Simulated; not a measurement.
# linear Au chain: one bond drawn out

How fast does the current decay across a gap in a linear Au chain?

Main program and level: unnamed code; DFT PBE, plane waves, PAW; relaxation of a chain's period, in the first sound run; inputs show where later runs differ.

## (1) Starting point

The cell holds 1 atom: 1 Au. Cell: a = 7.500 Å, b = 7.500 Å, c = 2.530 Å, α = 90.0°, β = 90.0°, γ = 90.0°. Vacuum lies along a and b. The structure's axis is c.

## (2) Relaxation of atoms and period

Band widths follow the bond lengths, so the chain is relaxed first. The atoms and the third cell vector are free; the box across stays fixed as vacuum. Moments are seeded so that a magnetic state can form if it lies lower. A Fermi-Dirac smearing is set since the result may be a metal. The pressure printed is a third of the stress's trace over the whole box, vacuum included; only the stress along the axis is relaxed.

File input.yaml:

```yaml
crystal:
  lattice:
    - [7.5, 0.0, 0.0]
    - [0.0, 7.5, 0.0]
    - [0.0, 0.0, 2.5296]
  atoms:
    - { symbol: Au, position: [0.5, 0.5, 0.0], spin: 0.5 }
magnetization:
  spin_polarized: true
kpoints:
  mp_grid: { grid: [1, 1, 32] }
scf:
  occupations: { method: fermi_dirac, width: 0.05 }
hamiltonian:
  xc: pbe
relax:
  cell: { fix: [a, b, alpha, beta, gamma] }
  max_steps: 60
```

The run is started by

```sh
$ dft run input.yaml --threads 4 --pin off --max-ram 8192MiB --backend cpu --events-out ev --progress --plain --runs-dir out
```

Numbers of over 12 decimals in the logs are rounded to 6 here.

The log of the run:

```text
Engine: dft, x86_64-unknown-linux-gnu
Pseudopotentials: kind: paw
Pseudopotential: Au, paw, valence charge 19, recommended cutoff 420 eV (normal), Au.paw
Functional definition: PBE
  parameter kappa = 0.804
  parameter beta = 0.066725
  exchange = pbe_x(kappa = kappa, mu = beta*pi^2/3)
  correlation = pbe_c(beta = beta)
Crystal: 1 atoms, lattice volume = 142.290 Å³
Basis set: ecut = 420 eV, 2777 PW (Γ), exchange–correlation on 108×108×36 points (8 copies of the dense FFT grid, shifted against one another)
Bands: 14, of which v1, the nominal top of the filled ones, is band 10 counted from 1 (9 counted from 0)
Symmetry: 16 space group operations
Space group: P4/mmm (ITA 123), of the structure as read, at distance tolerance 5.2e-5 Å
Magnetic group: BNS 123.339 (UNI 999), of the structure as read, at distance tolerance 5.2e-5 Å
k-points: 17 of 32
Non-local potential: Au, projectors of the file, l = 0: 3, l = 1: 2, l = 2: 2, l = 3: 1
PAW form: soft (Blöchl's): semilocal exchange-correlation on the pseudo side does not see the compensation charge
PAW one-centre angular grid: Au, 590 points (default); XC on 64 Gauss nodes
Initial density: superposition of atomic densities (neutral atoms: chi_scale 0, normalization atom)
Starting moments: Σ|m| = 0.5 μB on 1 of 1 site
Initial wavefunctions: pseudopotential atomic-orbital guess
Functional: x = pbe(κ = 0.804, μ = 0.219515), c = pbe(β = 0.066725)
SCF iter   1: F=—  HF=-13147.974114 eV  |F-HF|=—  |Δ(HF+E_count)|=         —  Δρ=1.48e-2 (↑1.48e-2 ↓8.92e-3)  dr2=6.57e-1  dr2_m=5.57e-2  M=0.253 μB ∫|m|=0.256 μB  β_m=0.30  ethr=3.10e-3  ⟨swp⟩=5.5  Hψ=2482  notcnv=0
preconditioner: auto → LDOS  [metal: Δε(μ)=0.095 eV  Ē_g=7.935 eV  σ=0.050 eV  W_gap=0.42  n_scr=20 (ndim 8)  ℏωp=10.3 eV  f_vac=0.721  D(μ)=1.52/eV (n_scr^D=8)]
spin=Collinear: LDOS preconditioning applied to the charge; magnetization (m = ρ↑ − ρ↓) channel mixes plain (no charge-response kernel on spin).
SCF iter   2: F=—  HF=-13147.871949 eV  |F-HF|=—  |Δ(HF+E_count)|=   1.02e-1  Δρ=9.29e-3 (↑9.29e-3 ↓5.54e-3)  dr2=1.89e-1  dr2_m=3.66e-2  M=0.183 μB ∫|m|=0.198 μB  β_m=0.30  ethr=3.10e-3  ⟨swp⟩=2.0  Hψ=862  notcnv=0  defer=10
preconditioner: auto → Resta (q_TF=auto, 1.951 Å⁻¹)  ε∞=2.6  [insulator: Δε(μ)=0.150 eV  Ē_g=8.141 eV  σ=0.050 eV  W_gap=0.63  n_scr=20 (ndim 8)  ℏωp=10.3 eV  f_vac=0.725  D(μ)=1.09/eV (n_scr^D=4)  ε∞_Penn≈2.6  vacuum switching on, ρ_ref=4.8e-3 e/Å³]
spin=Collinear: Resta preconditioning applied to the charge; magnetization (m = ρ↑ − ρ↓) channel mixes plain (no charge-response kernel on spin).
SCF iter   3: F=—  HF=-13147.831819 eV  |F-HF|=—  |Δ(HF+E_count)|=   4.01e-2  Δρ=5.22e-3 (↑4.21e-3 ↓5.22e-3)  dr2=7.69e-3  dr2_m=2.58e-2  M=0.155 μB ∫|m|=0.157 μB  β_m=0.30  ethr=9.96e-4  ⟨swp⟩=2.1  Hψ=800  notcnv=0  defer=10
SCF iter   4: F=—  HF=-13147.842777 eV  |F-HF|=—  |Δ(HF+E_count)|=   1.10e-2  Δρ=3.61e-3 (↑3.61e-3 ↓3.07e-3)  dr2=6.54e-4  dr2_m=1.44e-2  M=0.144 μB ∫|m|=0.145 μB  β_m=0.30  ethr=4.05e-5  ⟨swp⟩=2.0  Hψ=1083  notcnv=0  defer=10
SCF iter   5: F=—  HF=-13147.844264 eV  |F-HF|=—  |Δ(HF+E_count)|=   1.49e-3  Δρ=2.66e-3 (↑2.55e-3 ↓2.66e-3)  dr2=2.42e-4  dr2_m=8.73e-3  M=0.131 μB ∫|m|=0.132 μB  β_m=0.30  ethr=3.44e-6  ⟨swp⟩=2.6  Hψ=842  notcnv=0  defer=10
SCF iter   6: F=—  HF=-13147.845452 eV  |F-HF|=—  |Δ(HF+E_count)|=   1.19e-3  Δρ=2.04e-3 (↑2.04e-3 ↓1.79e-3)  dr2=1.77e-4  dr2_m=4.78e-3  M=0.126 μB ∫|m|=0.126 μB  β_m=0.30  ethr=1.27e-6  ⟨swp⟩=2.1  Hψ=797  notcnv=0  defer=10
SCF iter   7: F=—  HF=-13147.846047 eV  |F-HF|=—  |Δ(HF+E_count)|=   5.96e-4  Δρ=1.64e-3 (↑1.48e-3 ↓1.64e-3)  dr2=7.27e-5  dr2_m=3.16e-3  M=0.114 μB ∫|m|=0.115 μB  β_m=0.30  ethr=9.31e-7  ⟨swp⟩=2.0  Hψ=657  notcnv=0  defer=10
Mixer restart at iter 7: flushing history
spin-set hold released at iteration 7 (site moments contracting): the magnetisation degrees of freedom join the quasi-Newton model from the next iteration; the mixer history was flushed
SCF iter   8: F=—  HF=-13147.846448 eV  |F-HF|=—  |Δ(HF+E_count)|=   4.01e-4  Δρ=1.26e-3 (↑1.19e-3 ↓1.26e-3)  dr2=1.75e-5  dr2_m=1.94e-3  M=0.108 μB ∫|m|=0.108 μB  β_m=0.63  ethr=3.82e-7  ⟨swp⟩=1.5  Hψ=560  notcnv=0  defer=10
SCF iter   9: F=—  HF=-13147.847312 eV  |F-HF|=—  |Δ(HF+E_count)|=   8.64e-4  Δρ=5.13e-4 (↑2.62e-4 ↓5.13e-4)  dr2=1.32e-4  dr2_m=1.88e-4  M=0.074 μB ∫|m|=0.074 μB  β_m=0.64  ethr=9.23e-8  ⟨swp⟩=2.6  Hψ=965  notcnv=0  defer=10
SCF iter  10: F=—  HF=-13147.847392 eV  |F-HF|=—  |Δ(HF+E_count)|=   8.02e-5  Δρ=2.74e-4 (↑2.74e-4 ↓2.35e-4)  dr2=6.50e-6  dr2_m=8.36e-5  M=0.064 μB ∫|m|=0.065 μB  β_m=0.82  ethr=9.23e-8  ⟨swp⟩=2.1  Hψ=801  notcnv=0  defer=10
SCF iter  11: F=—  HF=-13147.847484 eV  |F-HF|=—  |Δ(HF+E_count)|=   9.23e-5  Δρ=1.93e-4 (↑1.13e-4 ↓1.93e-4)  dr2=1.59e-5  dr2_m=2.93e-5  M=0.044 μB ∫|m|=0.044 μB  β_m=0.91  ethr=3.42e-8  ⟨swp⟩=2.5  Hψ=835  notcnv=0  defer=10
SCF iter  12: F=—  HF=-13147.847556 eV  |F-HF|=—  |Δ(HF+E_count)|=   7.19e-5  Δρ=7.52e-5 (↑7.52e-5 ↓3.74e-5)  dr2=2.08e-6  dr2_m=4.04e-6  M=0.018 μB ∫|m|=0.018 μB  β_m=0.95  ethr=3.42e-8  ⟨swp⟩=2.6  Hψ=874  notcnv=0  defer=10
SCF iter  13: F=—  HF=-13147.847568 eV  |F-HF|=—  |Δ(HF+E_count)|=   1.14e-5  Δρ=3.20e-5 (↑3.20e-5 ↓1.02e-5)  dr2=7.54e-7  dr2_m=5.54e-7  M=0.007 μB ∫|m|=0.007 μB  β_m=0.98  ethr=1.10e-8  ⟨swp⟩=2.1  Hψ=806  notcnv=0  defer=10
SCF iter  14: F=—  HF=-13147.847569 eV  |F-HF|=—  |Δ(HF+E_count)|=   1.67e-6  Δρ=1.78e-6 (↑1.78e-6 ↓1.63e-6)  dr2=1.40e-8  dr2_m=1.67e-10  M=-0.000 μB ∫|m|=0.000 μB  β_m=0.99  ethr=5.26e-10  ⟨swp⟩=3.0  Hψ=1910  notcnv=0
SCF iter  15: F=—  HF=-13147.847569 eV  |F-HF|=—  |Δ(HF+E_count)|=   1.12e-8  Δρ=2.05e-6 (↑2.05e-6 ↓9.01e-7)  dr2=2.19e-9  dr2_m=2.67e-9  M=-0.000 μB ∫|m|=0.000 μB  β_m=0.93  ethr=7.35e-11  ⟨swp⟩=3.8  Hψ=1336  notcnv=0
SCF iter  16: F=—  HF=-13147.847569 eV  |F-HF|=—  |Δ(HF+E_count)|=   7.72e-9  Δρ=7.89e-7 (↑7.89e-7 ↓2.76e-7)  dr2=4.71e-10  dr2_m=3.33e-10  M=-0.000 μB ∫|m|=0.000 μB  β_m=0.97  ethr=1.15e-11  ⟨swp⟩=3.2  Hψ=1263  notcnv=0
SCF iter  17: F=-13147.847569 eV  HF=-13147.847569 eV  |F-HF|=3.64e-12  |Δ(HF+E_count)|=   1.06e-9  Δρ=1.06e-7 (↑1.06e-7 ↓4.07e-8)  dr2=9.47e-12  dr2_m=6.14e-12  M=-0.000 μB ∫|m|=0.000 μB  ethr=2.48e-12  ⟨swp⟩=3.0  Hψ=1138  notcnv=0
[...]
iter 6 did not close the SCF: its close was put off for a magnetic moment that had not settled (scf_convergence_deferred on its scf_iter line)
SCF iter   6: F=-13147.858037 eV  HF=-13147.858037 eV  |F-HF|=9.95e-10  |Δ(HF+E_count)|=   1.19e-8  Δρ=1.31e-6 (↑1.31e-6 ↓1.18e-6)  dr2=1.61e-10  dr2_m=1.98e-9  M=-0.000 μB ∫|m|=0.000 μB  β_m=0.92  ethr=9.84e-12  ⟨swp⟩=1.3  Hψ=1395  notcnv=0
SCF iter   7: F=-13147.858037 eV  HF=-13147.858037 eV  |F-HF|=9.93e-10  |Δ(HF+E_count)|=   3.71e-9  Δρ=3.96e-7 (↑3.61e-7 ↓3.96e-7)  dr2=8.94e-10  dr2_m=3.46e-12  M=-0.000 μB ∫|m|=0.000 μB  ethr=1.00e-12  ⟨swp⟩=1.0  Hψ=1546  notcnv=0
the starting moments were not kept: the SCF closed with an absolute magnetisation of 4.4e-6 μB, where they sum to 0.5 μB in size (1 site). That is at most 0.1 of that sum. Measured as dr2_m measures the in/out step, that magnetisation stands 1.2e-11 eV from none, at or under the dr2_threshold of 6.5e-8 eV: it is no larger than a step whose dr2_m would equal this threshold.
SCF 3 converged in 7 iterations: F = -13147.858037 eV  dr2 = 8.94e-10
relax step   3: F+E_penalty+E_count = -13147.85803720 eV  Δ(F+E_penalty+E_count) = -1.914e-4 eV  max|allowed force component| = 0.000e0 eV/Å  Δτ_max = 0.0000 Å  P = -0.053 GPa  Ω = 145.202 Å³  energy of the carried Pulay correction = -1.896e-4 eV  fix = [a, b, alpha, beta, gamma]  reactions: a -0.088, b -0.088 GPa  (7 SCF iters, dr2 threshold 6.49e-8 eV, accepted)
Initial wavefunctions: pseudopotential atomic-orbital guess (no wavefunctions were taken with the density)
iter 1 solved again at ethr=4.31e-7 eV; its pass at ethr=3.10e-3 eV (dr2=8.19e-5 eV) is discarded
SCF iter   1: F=—  HF=-13147.857284 eV  |F-HF|=—  |Δ(HF+E_count)|=         —  Δρ=4.42e-5 (↑4.42e-5 ↓4.41e-5)  dr2=6.79e-7  dr2_m=3.83e-12  M=-0.000 μB ∫|m|=0.000 μB  β_m=0.30  ethr=4.31e-7  ⟨swp⟩=3.0  Hψ=3906  notcnv=0
preconditioner: auto → LDOS  [metal: Δε(μ)=0.105 eV  Ē_g=8.262 eV  σ=0.050 eV  W_gap=0.48  n_scr=20 (ndim 8)  ℏωp=10.2 eV  f_vac=0.725  D(μ)=1.82/eV (n_scr^D=8)]
spin=Collinear: LDOS preconditioning applied to the charge; magnetization (m = ρ↑ − ρ↓) channel mixes plain (no charge-response kernel on spin).
SCF iter   2: F=—  HF=-13147.857679 eV  |F-HF|=—  |Δ(HF+E_count)|=   3.94e-4  Δρ=3.08e-5 (↑3.08e-5 ↓3.07e-5)  dr2=2.29e-7  dr2_m=2.30e-12  M=-0.000 μB ∫|m|=0.000 μB  β_m=0.52  ethr=3.57e-9  ⟨swp⟩=2.1  Hψ=662  notcnv=0
SCF iter   3: F=—  HF=-13147.858133 eV  |F-HF|=—  |Δ(HF+E_count)|=   4.54e-4  Δρ=7.43e-6 (↑7.43e-6 ↓7.42e-6)  dr2=6.57e-8  dr2_m=8.83e-13  M=-0.000 μB ∫|m|=0.000 μB  β_m=0.76  ethr=1.20e-9  ⟨swp⟩=3.1  Hψ=932  notcnv=0
SCF iter   4: F=—  HF=-13147.858183 eV  |F-HF|=—  |Δ(HF+E_count)|=   5.03e-5  Δρ=1.88e-6 (↑1.88e-6 ↓1.86e-6)  dr2=8.98e-9  dr2_m=4.26e-13  M=-0.000 μB ∫|m|=0.000 μB  β_m=0.79  ethr=3.46e-10  ⟨swp⟩=2.9  Hψ=904  notcnv=0
SCF iter   5: F=—  HF=-13147.858192 eV  |F-HF|=—  |Δ(HF+E_count)|=   9.19e-6  Δρ=3.67e-7 (↑3.53e-7 ↓3.67e-7)  dr2=1.31e-9  dr2_m=1.99e-13  M=-0.000 μB ∫|m|=0.000 μB  β_m=0.89  ethr=4.72e-11  ⟨swp⟩=2.6  Hψ=684  notcnv=0
SCF iter   6: F=—  HF=-13147.858192 eV  |F-HF|=—  |Δ(HF+E_count)|=   1.25e-7  Δρ=7.31e-8 (↑7.31e-8 ↓7.22e-8)  dr2=2.63e-11  dr2_m=1.26e-13  M=-0.000 μB ∫|m|=0.000 μB  β_m=0.89  ethr=6.87e-12  ⟨swp⟩=2.5  Hψ=654  notcnv=0
SCF iter   7: F=—  HF=-13147.858206 eV  |F-HF|=—  |Δ(HF+E_count)|=   1.36e-5  Δρ=3.14e-7 (↑3.02e-7 ↓3.14e-7)  dr2=1.94e-9  dr2_m=7.31e-14  M=-0.000 μB ∫|m|=0.000 μB  β_m=0.89  ethr=1.00e-12  ⟨swp⟩=8.5  Hψ=2294  notcnv=0
SCF iter   8: F=—  HF=-13147.858206 eV  |F-HF|=—  |Δ(HF+E_count)|=  2.27e-10  Δρ=3.18e-7 (↑3.06e-7 ↓3.18e-7)  dr2=2.00e-9  dr2_m=6.41e-14  M=-0.000 μB ∫|m|=0.000 μB  β_m=0.70  ethr=1.00e-12  ⟨swp⟩=1.3  Hψ=486  notcnv=0
SCF iter   9: F=—  HF=-13147.858206 eV  |F-HF|=—  |Δ(HF+E_count)|=   1.77e-9  Δρ=3.99e-7 (↑3.89e-7 ↓3.99e-7)  dr2=3.23e-9  dr2_m=4.38e-14  M=-0.000 μB ∫|m|=0.000 μB  β_m=0.55  ethr=1.00e-12  ⟨swp⟩=2.0  Hψ=582  notcnv=0
SCF iter  10: F=—  HF=-13147.858206 eV  |F-HF|=—  |Δ(HF+E_count)|=   3.34e-9  Δρ=2.20e-7 (↑2.06e-7 ↓2.20e-7)  dr2=9.37e-10  dr2_m=9.77e-14  M=-0.000 μB ∫|m|=0.000 μB  β_m=0.51  ethr=1.00e-12  ⟨swp⟩=2.0  Hψ=656  notcnv=0
SCF iter  11: F=-13147.858206 eV  HF=-13147.858206 eV  |F-HF|=7.28e-12  |Δ(HF+E_count)|=   1.61e-9  Δρ=1.36e-8 (↑1.29e-8 ↓1.36e-8)  dr2=4.57e-13  dr2_m=1.28e-13  M=-0.000 μB ∫|m|=0.000 μB  ethr=1.00e-12  ⟨swp⟩=4.4  Hψ=2108  notcnv=0
the starting moments were not kept: the SCF closed with an absolute magnetisation of 1.2e-6 μB, where they sum to 0.5 μB in size (1 site). That is at most 0.1 of that sum. Measured as dr2_m measures the in/out step, that magnetisation stands 1.0e-12 eV from none, at or under the dr2_threshold of 1.0e-11 eV: it is no larger than a step whose dr2_m would equal this threshold.
SCF 4 converged in 11 iterations: F = -13147.858206 eV  dr2 = 4.57e-13
relax step   4: F+E_penalty+E_count = -13147.85820603 eV  Δ(F+E_penalty+E_count) = -1.688e-4 eV  max|allowed force component| = 0.000e0 eV/Å  Δτ_max = 0.0000 Å  P = -0.054 GPa  Ω = 145.202 Å³  fix = [a, b, alpha, beta, gamma]  reactions: a -0.089, b -0.089 GPa  stress off target by 1.48e-2 GPa on what of the cell is left free  SCF on the basis re-selected at this cell (its energy is not comparable with the rows above)  (11 SCF iters)
basis re-selected at this cell: Δ(F+E_penalty+E_count) = -1.688e-4 eV, ΔP = -0.001 GPa vs the last step (what re-selecting the basis moved, of the pressure what is left beyond the Pulay correction that the steps carried, after the strain that the cell walked since its last selection, with what the two solves' SCF thresholds leave and, on support functions, any second-order correction that the steps lacked; it is no measure of the basis error at this ecutwfc). This SCF's stress stands 1.48e-2 GPa from its target on what of the cell is left free (relax.cell.stress_tol is 5.00e-2 GPa) and its largest allowed force component is 0.00e0 eV/Å (relax.f_tol is 1.00e-2 eV/Å): [rest of the remark cut]
SCF converged after 11 iterations
Magnetization: -0.0000 μB (9.5000 up, 9.5000 down)
Absolute magnetization: 0.0000 μB (∫|ρ↑−ρ↓|, with the PAW one-centre terms)
Spin contamination: 0.0000 ħ² per cell (⟨S²⟩ above its minimum at these occupations)
Per-site moments (μB) at R_I (Å): [(-1.1842916559349939e-6, 1.064812)]
Free energy (F): -13147.858206 eV
Harris-Foulkes:  -13147.858206 eV  (|F-HF|=7.28e-12)
Internal energy: -13147.843030 eV  (E = F + TS)
E sigma→0 (E₀):  -13147.850618 eV
Entropy (-TS):   -0.015176 eV (-15.176 meV/atom)
Fermi energy:    -3.448503 eV
--- Per-component energies (eV) ---
  E_band       = -614.321919
  E_kinetic    = 605.894800
  E_local      = -5681.251203  (includes V_loc(G=0)·N_el)
  E_nonlocal   = 75.168264
  E_hartree    = 2511.116471
  E_xc         = -226.029104
  E_vxc        = -272.226660  (∫ρ·V_xc dr)
  E_paw        = -9708.031042  (= ΣΔE_a)
  E_vpaw       = -364.141552  (= ΣTr[D̂ρ^β])
  E_aug_tail   = 0.001445  (compensation charges beyond the density's cutoff)
  E_ewald      = -724.712662
  E_smearing   = -0.015176  (= −TS)
  E_closure    = -0.000000  (closes the sum)
  Σ components = -13147.858206   (vs F -13147.858206, Δ=0.00e0)
--- Forces (eV/Å), atoms counted from 1 ---
  atom   1  Au    -0.00000000    -0.00000000    -0.00000000
  max |Σ_I F_I| component: 2.27e-28 eV/Å
--- Stress (GPa, compression-positive) ---
       -0.088906      -0.000000      -0.000000
       -0.000000      -0.088906      -0.000000
       -0.000000      -0.000000       0.014782
  P = ⅓ Tr σ = -0.0543 GPa (-0.543 kbar)
--- Relaxed structure (3 steps of the walk, 3 accepted, 1 SCFs on fresh bases) ---
  F+E_penalty+E_count = -13147.85820603 eV   max|allowed force component| = 0.000e0 eV/Å   (the final SCF, on the basis selected at the relaxed cell)
  cell:  # Å, volume = 145.2016 Å³
    - [7.5, 0.0, 0.0]
    - [0.0, 7.5, 0.0]
    - [0.0, 0.0, 2.581361]
  atoms:
    - { symbol: Au, position: [0.5, 0.5, 0.0] }
```

Wall time 8.5 s (4 threads of AMD EPYC 7R13 (Zen 3), shared host); peak memory 0.45 GiB.

Relaxation path:

```
step  energy less that of the first step (eV)  largest force component (eV/Å)  pressure (GPa)  volume (Å³)
   1                                   0.0000                          0.0000            0.34       142.29
   2                                  -0.0103                          0.0000           -0.01       144.81
   3                                  -0.0105                          0.0000           -0.05       145.20
  4*                                  -0.0106                          0.0000           -0.05       145.20
```

Relaxation steps marked * repeat the geometry before them on a plane-wave basis chosen anew for their cell, so energy and pressure can jump there.

| cell as run | before | after | change |
| --- | --- | --- | --- |
| c (Å) | 2.530 | 2.581 | +2.0 % |

Final coordinates:

```
Au
1.0
     7.50000    0.00000    0.00000
     0.00000    7.50000    0.00000
     0.00000    0.00000    2.58136
Au
1
Direct
  0.50000 0.50000 0.00000
```

This step gave:

```yaml
energy_at_zero_smearing: -13147.8506 eV
cell_length_along_the_wire: 2.581 Å
```

The cell's length comes to 2.581 Å with no moment.

(Continued in part 2 of 4.)

[Logs are printed without paths, hosts, clocks, repeated set-up lines and the standing remarks that a program may print on its own settings, such as how far it seeks lower states.]

[Hosts, paths, dates, database ids (printed as entryN), source tags and the programs' standing remarks are cut or masked in the printed files.]
